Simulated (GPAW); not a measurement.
# Core-hole calculation of the Ti K edge in BaTiO3 (R3m)

How does the Ti K edge of BaTiO3 (R3m) move when the bonds are compressed or stretched?

Main program and level: GPAW 26.7.0; X-ray absorption from dipole matrix elements to empty bands, plane-wave PAW LDA.

Report form: the programs' logs are mostly left out.

## 1. The structure

It takes space group R3m (No. 160, trigonal). The conventional cell has a = 5.655 Å, b = 5.655 Å, c = 6.955 Å, α = 90.00°, β = 90.00°, γ = 120.00°. Nearest to Ba lie 12 O at 2.79 to 2.89 Å. Nearest to Ti lie 6 O at 1.87 to 2.14 Å. Nearest to O lie 2 Ti at 1.87 to 2.14 Å and 4 Ba at 2.79 to 2.89 Å. Farther neighbours and most contacts between anions are not listed.

Coordinates:

```
Ba Ti O
1.0
     2.82737    1.63238    2.31839
    -2.82737    1.63238    2.31839
     0.00000   -3.26476    2.31839
Ba Ti O
1 1 3
Cartesian
  0.0000 0.0000 0.0000
  0.0000 0.0000 3.3698
  1.3885 -0.8017 2.3988
  -1.3885 -0.8017 2.3988
  0.0000 1.6033 2.3988
```

## 2. Ground state of the crystal

The ground state comes first: it tells whether the system has a gap, which decides how the excited electron is treated.

File scf.py:

```python
import numpy as np
from ase import Atoms
from ase.parallel import parprint, paropen
from gpaw import GPAW, PW, FermiDirac, Mixer, MixerDif, setup_paths
from gpaw.test import gen
setup_paths.insert(0, '.')
gen('Ti', name='nch1s', xcname='LDA', corehole=(1, 0, 0), write_xml=True)
from gpaw.mpi import world
world.barrier()

atoms = Atoms('BaTiO3',
    cell=[[2.82736661, 1.63238087, 2.31839349],
     [-2.82736661, 1.63238087, 2.31839349],
     [0, -3.26476174, 2.31839349]],
    scaled_positions=[[0, 0, 0],
     [0.4845, 0.4845, 0.4845],
     [0.5086, 0.0175, 0.5086],
     [0.0175, 0.5086, 0.5086],
     [0.5086, 0.5086, 0.0175]],
    pbc=True)
atoms.calc = calc = GPAW(legacy_gpaw=True, mode=PW(500, force_complex_dtype=True), xc='LDA', setups={1: 'nch1s'},
    kpts={'size': (6, 6, 6), 'gamma': True}, occupations=FermiDirac(0.05),
    charge=0, mixer=Mixer(0.1, 5, 50), maxiter=150,
    convergence={'density': 0.0001, 'eigenstates': 1e-6}, txt='scf.txt')
energy = atoms.get_potential_energy() + calc.get_reference_energy()
ef = calc.get_fermi_level()
out = dict(energy=energy, fermi=ef, forces=atoms.get_forces().tolist())
parprint(f'all-electron energy {energy:.4f} eV, Fermi level {ef:.4f} eV')
ev = np.array([[calc.get_eigenvalues(k, s) for k in range(len(calc.get_ibz_k_points()))] for s in range(calc.get_number_of_spins())])
out['homo'], out['lumo'], out['counts'] = ev[ev < ef].max(), ev[ev > ef].min(), sorted(set((ev < ef).sum((0, 2)).tolist()))
out['filled'] = (ev[:, 0] < ef).sum(1).tolist()
import json
with paropen('out.json', 'w') as f:
    json.dump(out, f)
```

Command:

```
$ OMP_NUM_THREADS=1 mpirun -n 4 gpaw python scf.py
```

Run time: 13 s. Hardware: 4 MPI ranks of AMD EPYC 9R14 (Zen 4), shared host; peak memory 0.21 GiB; 51 s of CPU time.

The mesh shows a gap of 2.33 eV, so the hole is first treated in a charged cell, without the excited electron.

## 3. Reference energy of the supercell

The photon energy needs a difference of total energies, so the cell and mesh of the coming hole run are first run without a hole.

scf.py: that of step 2 with these lines changed.

```diff
@@ -10,14 +10,19 @@
 
-atoms = Atoms('BaTiO3',
-    cell=[[2.82736661, 1.63238087, 2.31839349],
-     [-2.82736661, 1.63238087, 2.31839349],
-     [0, -3.26476174, 2.31839349]],
+atoms = Atoms('Ba2Ti2O6',
+    cell=[[-2.82736661, 4.89714262, 0],
+     [2.82736661, 4.89714262, 0],
+     [0, -3.26476174, -4.63678699]],
     scaled_positions=[[0, 0, 0],
-     [0.4845, 0.4845, 0.4845],
-     [0.5086, 0.0175, 0.5086],
-     [0.0175, 0.5086, 0.5086],
-     [0.5086, 0.5086, 0.0175]],
+     [0.5, 0.5, 0.5],
+     [0.75775, 0.75775, 0.27325],
+     [0.25775, 0.25775, 0.77325],
+     [0.50015, 0.99125, 0.48265],
+     [0.00015, 0.49125, 0.98265],
+     [0.99125, 0.50015, 0.48265],
+     [0.49125, 0.00015, 0.98265],
+     [0.99125, 0.99125, 0.48265],
+     [0.49125, 0.49125, 0.98265]],
     pbc=True)
-atoms.calc = calc = GPAW(legacy_gpaw=True, mode=PW(500, force_complex_dtype=True), xc='LDA', setups={1: 'nch1s'},
-    kpts={'size': (6, 6, 6), 'gamma': True}, occupations=FermiDirac(0.05),
+atoms.calc = calc = GPAW(legacy_gpaw=True, mode=PW(500, force_complex_dtype=True), xc='LDA', setups={2: 'nch1s'},
+    kpts={'size': (4, 4, 4), 'gamma': True}, occupations=FermiDirac(0.02),
     charge=0, mixer=Mixer(0.1, 5, 50), maxiter=150,
```

The job ended after 21 s (4 MPI ranks; peak memory 0.27 GiB; 82 s of CPU time).

Reference energy: -500815.775 eV with the cores included.

## 4. Spectrum with FCH, Ti atom 2

The holes are 5.7 Å apart. In GPAW the data set carries the hole's charge, so charge=0 means a charged cell and charge=-1 a neutral one. The excited electron is left out and a uniform background balances the charge. After the field has converged, empty bands are computed with the density fixed and the dipole matrix elements are summed.

The absorber has 3 O at 1.87 Å and 3 O at 2.14 Å (distorted octahedral, site symmetry 3m).

File xas.py:

```python
import numpy as np
from ase import Atoms
from ase.parallel import parprint, paropen
from gpaw import GPAW, PW, FermiDirac, Mixer, MixerDif, setup_paths
from gpaw.test import gen
setup_paths.insert(0, '.')
gen('Ti', name='fch1s', xcname='LDA', corehole=(1, 0, 1), write_xml=True)
from gpaw.mpi import world
world.barrier()

atoms = Atoms('Ba2Ti2O6',
    cell=[[-2.82736661, 4.89714262, 0],
     [2.82736661, 4.89714262, 0],
     [0, -3.26476174, -4.63678699]],
    scaled_positions=[[0, 0, 0],
     [0.5, 0.5, 0.5],
     [0.75775, 0.75775, 0.27325],
     [0.25775, 0.25775, 0.77325],
     [0.50015, 0.99125, 0.48265],
     [0.00015, 0.49125, 0.98265],
     [0.99125, 0.50015, 0.48265],
     [0.49125, 0.00015, 0.98265],
     [0.99125, 0.99125, 0.48265],
     [0.49125, 0.49125, 0.98265]],
    pbc=True)
atoms.calc = calc = GPAW(legacy_gpaw=True, mode=PW(500, force_complex_dtype=True), xc='LDA', setups={2: 'fch1s'},
    kpts={'size': (4, 4, 4), 'gamma': True}, occupations=FermiDirac(0.02),
    charge=0, mixer=Mixer(0.1, 5, 50), maxiter=150,
    convergence={'density': 0.0001, 'eigenstates': 1e-6}, txt='scf.txt')
energy = atoms.get_potential_energy() + calc.get_reference_energy()
ef = calc.get_fermi_level()
out = dict(energy=energy, fermi=ef, forces=atoms.get_forces().tolist())
parprint(f'all-electron energy {energy:.4f} eV, Fermi level {ef:.4f} eV')
ev = np.array([[calc.get_eigenvalues(k, s) for k in range(len(calc.get_ibz_k_points()))] for s in range(calc.get_number_of_spins())])
out['homo'], out['lumo'], out['counts'] = ev[ev < ef].max(), ev[ev > ef].min(), sorted(set((ev < ef).sum((0, 2)).tolist()))
out['filled'] = (ev[:, 0] < ef).sum(1).tolist()

from ase.units import Ha
from gpaw.xas import dipole_matrix_elements
nb = int(calc.get_number_of_electrons() / 2) + 89
top, nb = nb, nb + 8 + nb // 12
nscf = calc.fixed_density(kpts={'size': (5, 5, 5), 'gamma': True}, nbands=nb,
    convergence={'bands': top, 'eigenstates': 5e-3}, maxiter=60, txt='nscf.txt')
cell = atoms.cell.array
ops = [cell.T @ U.T @ np.linalg.inv(cell.T) for U in nscf.wfs.kd.symmetry.op_scc]
filled = [40]  # bands filled in the ground state, by spin
E = np.arange(-6, 34, 0.1)
fwhm = np.interp(E, [4, 25], [0.94, 3.5])
Y, X, zero, highest = 0, 0, 1e9, 1e9
for spin in range(nscf.get_number_of_spins()):
    wfs = nscf.wfs
    mine = wfs.bd.get_slice()  # this rank's bands
    A = dipole_matrix_elements(wfs.setups[2])
    eps = np.zeros((wfs.kd.nibzkpts, nb))
    d = np.zeros((3, A.shape[1], wfs.kd.nibzkpts, nb), complex)
    for kpt in wfs.kpt_u:
        if kpt.s == spin and 2 in kpt.P_ani:
            eps[kpt.k, mine] = kpt.eps_n * Ha
            d[:, :, kpt.k, mine] = (kpt.weight * wfs.nspins / 2) ** 0.5 * np.inner(A, kpt.P_ani[2])
    world.sum(eps)
    world.sum(d)
    T = np.einsum('amkn,bmkn->abkn', d, d.conj()).real
    T = sum(np.einsum('ai,ijkn,bj->abkn', R, T, R) for R in ops) / len(ops)
    empty = np.ones_like(eps, bool) & (np.arange(nb) >= filled[spin])
    zero, highest = min(zero, eps[empty].min()), min(highest, eps[:, top - 1].min())
    lines = [(eps, T, empty)] if spin == 0 else lines + [(eps, T, empty)]
for eps, T, empty in lines:
    f = np.einsum('aakn->akn', T).reshape(3, -1)
    x = eps.ravel() - zero
    w = np.interp(x, E, fwhm) / 2.35482
    g = np.exp(-0.5 * ((E[:, None] - x) / w) ** 2) / (w * (2 * np.pi) ** 0.5)
    Y = Y + (f * empty.ravel()) @ g.T
    X = X + (f * ~empty.ravel()) @ g.T
out.update(E=E.round(2).tolist(), xas=Y.tolist(), xes=X.tolist(), zero=zero, valid=highest - zero, nk=len(eps), nb=nb)
for i in range(0, len(E), 10):
    parprint(f'{E[i]:7.2f}', *(f'{v:10.3e}' for v in Y[:, i]))
import json
with paropen('out.json', 'w') as f:
    json.dump(out, f)
```

Command:

```
$ OMP_NUM_THREADS=1 mpirun -n 4 gpaw python xas.py
```

Run time: 66 s. Hardware: 4 MPI ranks; peak memory 0.43 GiB; 4.4 min of CPU time.

The Ti K spectrum, Ti atom 2, full core hole (charged cell) (energy from the lowest empty level; intensity scaled to a mean of 1 over the first 20 eV; polarised curves are means over the symmetry-equivalent atoms):

| E (eV) | isotropic | ε ⊥ c | ε ∥ c |
| --- | --- | --- | --- |
| -2.0 | 0.00 | 0.00 | 0.00 |
| -1.5 | 0.00 | 0.00 | 0.00 |
| -1.0 | 0.00 | 0.00 | 0.00 |
| -0.5 | 0.01 | 0.00 | 0.01 |
| 0.0 | 0.03 | 0.02 | 0.04 |
| 0.5 | 0.02 | 0.02 | 0.03 |
| 1.0 | 0.02 | 0.02 | 0.01 |
| 1.5 | 0.15 | 0.21 | 0.02 |
| 2.0 | 0.45 | 0.64 | 0.08 |
| 2.5 | 0.48 | 0.65 | 0.14 |
| 3.0 | 0.29 | 0.38 | 0.10 |
| 3.5 | 0.09 | 0.11 | 0.03 |
| 4.0 | 0.06 | 0.06 | 0.07 |
| 4.5 | 0.32 | 0.30 | 0.37 |
| 5.0 | 0.65 | 0.64 | 0.67 |
| 5.5 | 0.55 | 0.57 | 0.49 |
| 6.0 | 0.25 | 0.27 | 0.22 |
| 6.5 | 0.15 | 0.14 | 0.18 |
| 7.0 | 0.18 | 0.16 | 0.23 |
| 7.5 | 0.20 | 0.18 | 0.25 |
| 8.0 | 0.19 | 0.17 | 0.23 |
| 8.5 | 0.17 | 0.16 | 0.21 |
| 9.0 | 0.15 | 0.14 | 0.18 |
| 9.5 | 0.15 | 0.13 | 0.18 |
| 10.0 | 0.17 | 0.15 | 0.21 |
| 10.5 | 0.22 | 0.18 | 0.30 |
| 11.0 | 0.37 | 0.28 | 0.55 |
| 11.5 | 0.70 | 0.51 | 1.10 |
| 12.0 | 1.26 | 0.91 | 1.95 |
| 12.5 | 1.88 | 1.44 | 2.75 |
| 13.0 | 2.33 | 1.93 | 3.11 |
| 13.5 | 2.49 | 2.26 | 2.96 |
| 14.0 | 2.46 | 2.39 | 2.58 |
| 14.5 | 2.35 | 2.39 | 2.26 |
| 15.0 | 2.23 | 2.31 | 2.07 |
| 15.5 | 2.11 | 2.18 | 1.97 |
| 16.0 | 2.00 | 2.04 | 1.91 |
| 16.5 | 1.90 | 1.92 | 1.87 |
| 17.0 | 1.86 | 1.87 | 1.83 |
| 17.5 | 1.88 | 1.91 | 1.81 |
| 18.0 | 1.95 | 2.01 | 1.83 |
| 18.5 | 2.05 | 2.13 | 1.88 |
| 19.0 | 2.11 | 2.21 | 1.92 |
| 19.5 | 2.11 | 2.21 | 1.93 |
| 20.0 | 2.04 | 2.12 | 1.88 |
| 20.5 | 1.92 | 1.98 | 1.79 |
| 21.0 | 1.79 | 1.84 | 1.70 |
| 21.5 | 1.70 | 1.74 | 1.63 |
| 22.0 | 1.67 | 1.70 | 1.61 |
| 22.5 | 1.69 | 1.72 | 1.63 |
| 23.0 | 1.74 | 1.77 | 1.68 |
| 23.5 | 1.80 | 1.83 | 1.74 |
| 24.0 | 1.86 | 1.90 | 1.80 |
| 24.5 | 1.92 | 1.95 | 1.85 |
| 25.0 | 1.96 | 1.99 | 1.89 |
| 25.5 | 1.99 | 2.02 | 1.93 |
| 26.0 | 2.00 | 2.02 | 1.96 |
| 26.5 | 1.98 | 1.98 | 1.96 |
| 27.0 | 1.92 | 1.91 | 1.94 |
| 27.5 | 1.83 | 1.81 | 1.89 |
| 28.0 | 1.71 | 1.67 | 1.79 |
| 28.5 | 1.58 | 1.53 | 1.67 |
| 29.0 | 1.44 | 1.39 | 1.54 |
| 29.5 | 1.32 | 1.28 | 1.41 |
| 30.0 | 1.23 | 1.20 | 1.31 |
| 30.5 | 1.18 | 1.15 | 1.24 |
| 31.0 | 1.15 | 1.12 | 1.20 |
| 31.5 | 1.13 | 1.10 | 1.18 |
| 32.0 | 1.12 | 1.09 | 1.17 |

Main maxima below 30 eV (height): 2.3 eV (0.51), 5.1 eV (0.67), 7.5 eV (0.20), 13.6 eV (2.50), 19.3 eV (2.12) and 25.9 eV (2.00). A K edge sees empty p states. The weak features of the first eV are p character mixed into the empty d bands; the main 4p edge lies above them.

The hole costs E(hole) − E(ground) = 4962.94 eV, and the lowest empty level of the hole cell on the spectrum's mesh lies at 8.10 eV, which puts the zero at 4971.04 eV. One term is added: -22.68 eV, since the hole is spin-paired here and a spin-polarised one costs that much less in the free atom (computed apart). The photon energy is then 4948.36 eV. The tabulated edge of the element is 4966 eV. The functional and the charged cell's background leave an error in such absolute values: in the free atom LDA prices this hole 13.2 eV below PBE (computed apart), and PBE is itself good to a few eV.

## 5. Supercell without a hole, the energy reference

The cell changes for the next run, so it gets a reference energy of its own.

The cell differs from the one that the last finished run ended in (a 5.655 → 5.539 Å, b 5.655 → 5.539 Å, c 5.671 → 5.555 Å).

scf.py: that of step 3 with these lines changed.

```diff
@@ -11,5 +11,5 @@
 atoms = Atoms('Ba2Ti2O6',
-    cell=[[-2.82736661, 4.89714262, 0],
-     [2.82736661, 4.89714262, 0],
-     [0, -3.26476174, -4.63678699]],
+    cell=[[-2.76964905, 4.79717288, 0],
+     [2.76964905, 4.79717288, 0],
+     [0, -3.19811525, -4.54213212]],
     scaled_positions=[[0, 0, 0],
```

Command:

```
$ OMP_NUM_THREADS=1 mpirun -n 4 gpaw python scf.py
```

Wall time 28 s (4 MPI ranks); peak memory 0.28 GiB; 1.8 min of CPU time.

Reference energy: -500815.696 eV with the cores included.

## 6. Spectrum with FCH, Ti atom 2

Shorter bonds are expected to push antibonding states and scattering resonances up, and longer ones down; the cell is scaled to test that.

Changed against the first core-hole run: volume scale from 1 to 0.94.

xas.py: that of step 4 with these lines changed.

```diff
@@ -11,5 +11,5 @@
 atoms = Atoms('Ba2Ti2O6',
-    cell=[[-2.82736661, 4.89714262, 0],
-     [2.82736661, 4.89714262, 0],
-     [0, -3.26476174, -4.63678699]],
+    cell=[[-2.76964905, 4.79717288, 0],
+     [2.76964905, 4.79717288, 0],
+     [0, -3.19811525, -4.54213212]],
     scaled_positions=[[0, 0, 0],
@@ -39,3 +39,3 @@
 from gpaw.xas import dipole_matrix_elements
-nb = int(calc.get_number_of_electrons() / 2) + 89
+nb = int(calc.get_number_of_electrons() / 2) + 85
 top, nb = nb, nb + 8 + nb // 12
```

Command:

```
$ OMP_NUM_THREADS=1 mpirun -n 4 gpaw python xas.py
```

It took 62 s on 4 MPI ranks; peak memory 0.42 GiB; 4.1 min of CPU time.

```csv
E (eV),first run,this run
-2.0,0.00,0.00
-1.0,0.00,0.00
0.0,0.03,0.03
1.0,0.02,0.01
2.0,0.45,0.36
3.0,0.29,0.47
4.0,0.06,0.06
5.0,0.65,0.44
6.0,0.25,0.60
7.0,0.18,0.18
8.0,0.19,0.19
9.0,0.15,0.15
10.0,0.17,0.13
11.0,0.37,0.22
12.0,1.26,0.75
13.0,2.33,2.03
14.0,2.46,2.63
15.0,2.23,2.37
16.0,2.00,2.11
17.0,1.86,1.99
18.0,1.95,2.02
19.0,2.11,2.17
20.0,2.04,2.22
21.0,1.79,2.04
22.0,1.67,1.79
23.0,1.74,1.71
24.0,1.86,1.81
25.0,1.96,1.97
26.0,2.00,2.12
27.0,1.92,2.21
28.0,1.71,2.16
29.0,1.44,1.93
30.0,1.23,1.60
31.0,1.15,1.33
32.0,1.12,1.22
```

Against the first run the r.m.s. difference is 14 %. A shift of +0.4 eV leaves 9 %. The highest intensity below 24 eV goes from 13.6 eV (2.50) to 14.0 eV (2.63).

The photon energy of the zero moves by -0.21 eV.

## 7. Supercell without a hole, the energy reference

The cell differs from the one that the last finished run ended in (a 5.539 → 5.598 Å, b 5.539 → 5.598 Å, c 5.555 → 5.614 Å).

scf.py: that of step 5 with these lines changed.

```diff
@@ -11,5 +11,5 @@
 atoms = Atoms('Ba2Ti2O6',
-    cell=[[-2.76964905, 4.79717288, 0],
-     [2.76964905, 4.79717288, 0],
-     [0, -3.19811525, -4.54213212]],
+    cell=[[-2.7988054, 4.84767315, 0],
+     [2.7988054, 4.84767315, 0],
+     [0, -3.2317821, -4.58994755]],
     scaled_positions=[[0, 0, 0],
```

Command:

```
$ OMP_NUM_THREADS=1 mpirun -n 4 gpaw python scf.py
```

Elapsed: 29 s, on 4 MPI ranks; peak memory 0.28 GiB.

Reference energy: -500815.803 eV with the cores included.

## 8. Spectrum with FCH, Ti atom 2

Changed against the first core-hole run: volume scale from 1 to 0.97.

xas.py: that of step 6 with these lines changed.

```diff
@@ -11,5 +11,5 @@
 atoms = Atoms('Ba2Ti2O6',
-    cell=[[-2.76964905, 4.79717288, 0],
-     [2.76964905, 4.79717288, 0],
-     [0, -3.19811525, -4.54213212]],
+    cell=[[-2.7988054, 4.84767315, 0],
+     [2.7988054, 4.84767315, 0],
+     [0, -3.2317821, -4.58994755]],
     scaled_positions=[[0, 0, 0],
@@ -39,3 +39,3 @@
 from gpaw.xas import dipole_matrix_elements
-nb = int(calc.get_number_of_electrons() / 2) + 85
+nb = int(calc.get_number_of_electrons() / 2) + 87
 top, nb = nb, nb + 8 + nb // 12
```

Command:

```
$ OMP_NUM_THREADS=1 mpirun -n 4 gpaw python xas.py
```

It took 61 s on 4 MPI ranks; peak memory 0.44 GiB; 4 min of CPU time.

```csv
E (eV),first run,this run
-2.0,0.00,0.00
-1.0,0.00,0.00
0.0,0.03,0.03
1.0,0.02,0.01
2.0,0.45,0.42
3.0,0.29,0.37
4.0,0.06,0.04
5.0,0.65,0.58
6.0,0.25,0.41
7.0,0.18,0.17
8.0,0.19,0.19
9.0,0.15,0.15
10.0,0.17,0.15
11.0,0.37,0.28
12.0,1.26,1.00
13.0,2.33,2.23
14.0,2.46,2.54
15.0,2.23,2.28
16.0,2.00,2.06
17.0,1.86,1.93
18.0,1.95,1.98
19.0,2.11,2.14
20.0,2.04,2.14
21.0,1.79,1.91
22.0,1.67,1.71
23.0,1.74,1.71
24.0,1.86,1.84
25.0,1.96,1.98
26.0,2.00,2.08
27.0,1.92,2.09
28.0,1.71,1.94
29.0,1.44,1.66
30.0,1.23,1.38
31.0,1.15,1.21
32.0,1.12,1.16
```

Against the first run the r.m.s. difference is 7 %. The highest intensity below 24 eV goes from 13.6 eV (2.50) to 13.8 eV (2.56).

The photon energy of the zero moves by -0.10 eV.

## 9. Supercell without a hole, the energy reference

The cell differs from the one that the last finished run ended in (a 5.598 → 5.711 Å, b 5.598 → 5.711 Å, c 5.614 → 5.727 Å).

scf.py: that of step 7 with these lines changed.

```diff
@@ -11,5 +11,5 @@
 atoms = Atoms('Ba2Ti2O6',
-    cell=[[-2.7988054, 4.84767315, 0],
-     [2.7988054, 4.84767315, 0],
-     [0, -3.2317821, -4.58994755]],
+    cell=[[-2.85536216, 4.94563233, 0],
+     [2.85536216, 4.94563233, 0],
+     [0, -3.29708822, -4.68269875]],
     scaled_positions=[[0, 0, 0],
```

Command:

```
$ OMP_NUM_THREADS=1 mpirun -n 4 gpaw python scf.py
```

Run time: 21 s. Hardware: 4 MPI ranks; peak memory 0.27 GiB; 83 s of CPU time.

Reference energy: -500815.624 eV with the cores included.

## 10. Spectrum with FCH, Ti atom 2

Changed against the first core-hole run: volume scale from 1 to 1.03.

xas.py: that of step 8 with these lines changed.

```diff
@@ -11,5 +11,5 @@
 atoms = Atoms('Ba2Ti2O6',
-    cell=[[-2.7988054, 4.84767315, 0],
-     [2.7988054, 4.84767315, 0],
-     [0, -3.2317821, -4.58994755]],
+    cell=[[-2.85536216, 4.94563233, 0],
+     [2.85536216, 4.94563233, 0],
+     [0, -3.29708822, -4.68269875]],
     scaled_positions=[[0, 0, 0],
@@ -39,3 +39,3 @@
 from gpaw.xas import dipole_matrix_elements
-nb = int(calc.get_number_of_electrons() / 2) + 87
+nb = int(calc.get_number_of_electrons() / 2) + 92
 top, nb = nb, nb + 8 + nb // 12
```

Command:

```
$ OMP_NUM_THREADS=1 mpirun -n 4 gpaw python xas.py
```

The job ended after 67 s (4 MPI ranks; peak memory 0.45 GiB; 4.4 min of CPU time).

```csv
E (eV),first run,this run
-2.0,0.00,0.00
-1.0,0.00,0.00
0.0,0.03,0.02
1.0,0.02,0.03
2.0,0.45,0.46
3.0,0.29,0.21
4.0,0.06,0.12
5.0,0.65,0.63
6.0,0.25,0.16
7.0,0.18,0.20
8.0,0.19,0.20
9.0,0.15,0.16
10.0,0.17,0.19
11.0,0.37,0.49
12.0,1.26,1.49
13.0,2.33,2.35
14.0,2.46,2.40
15.0,2.23,2.19
16.0,2.00,1.93
17.0,1.86,1.80
18.0,1.95,1.95
19.0,2.11,2.08
20.0,2.04,1.93
21.0,1.79,1.70
22.0,1.67,1.66
23.0,1.74,1.76
24.0,1.86,1.86
25.0,1.96,1.91
26.0,2.00,1.88
27.0,1.92,1.74
28.0,1.71,1.51
29.0,1.44,1.28
30.0,1.23,1.15
31.0,1.15,1.10
32.0,1.12,1.06
```

Against the first run the r.m.s. difference is 6 %. The highest intensity below 24 eV goes from 13.6 eV (2.50) to 13.5 eV (2.44).

The photon energy of the zero moves by +0.09 eV.

## 11. Reference energy of the supercell

The cell differs from the one that the last finished run ended in (a 5.711 → 5.766 Å, b 5.711 → 5.766 Å, c 5.727 → 5.782 Å).

scf.py: that of step 9 with these lines changed.

```diff
@@ -11,5 +11,5 @@
 atoms = Atoms('Ba2Ti2O6',
-    cell=[[-2.85536216, 4.94563233, 0],
-     [2.85536216, 4.94563233, 0],
-     [0, -3.29708822, -4.68269875]],
+    cell=[[-2.88281925, 4.99318941, 0],
+     [2.88281925, 4.99318941, 0],
+     [0, -3.32879294, -4.72772747]],
     scaled_positions=[[0, 0, 0],
```

Command:

```
$ OMP_NUM_THREADS=1 mpirun -n 4 gpaw python scf.py
```

It took 17 s on 4 MPI ranks; peak memory 0.26 GiB; 67 s of CPU time.

Reference energy: -500815.359 eV with the cores included.

(Continued in part 2 of 2.)

[Logs are printed without paths, hosts, clocks, repeated set-up lines and the standing remarks that a program may print on its own settings, such as how far it seeks lower states.]

[Hosts, paths, dates, database ids (printed as entryN), source tags and the programs' standing remarks are cut or masked in the printed files.]

[Lists of maxima count a maximum above −3 eV only where it reaches 4 % of the highest in the window and stands out from its surroundings by 2 % of it (1.5 % where it reaches 55 %); shoulders and weaker maxima are passed over, and of the rest the first, up to two pre-edge ones and the few strongest are named.]
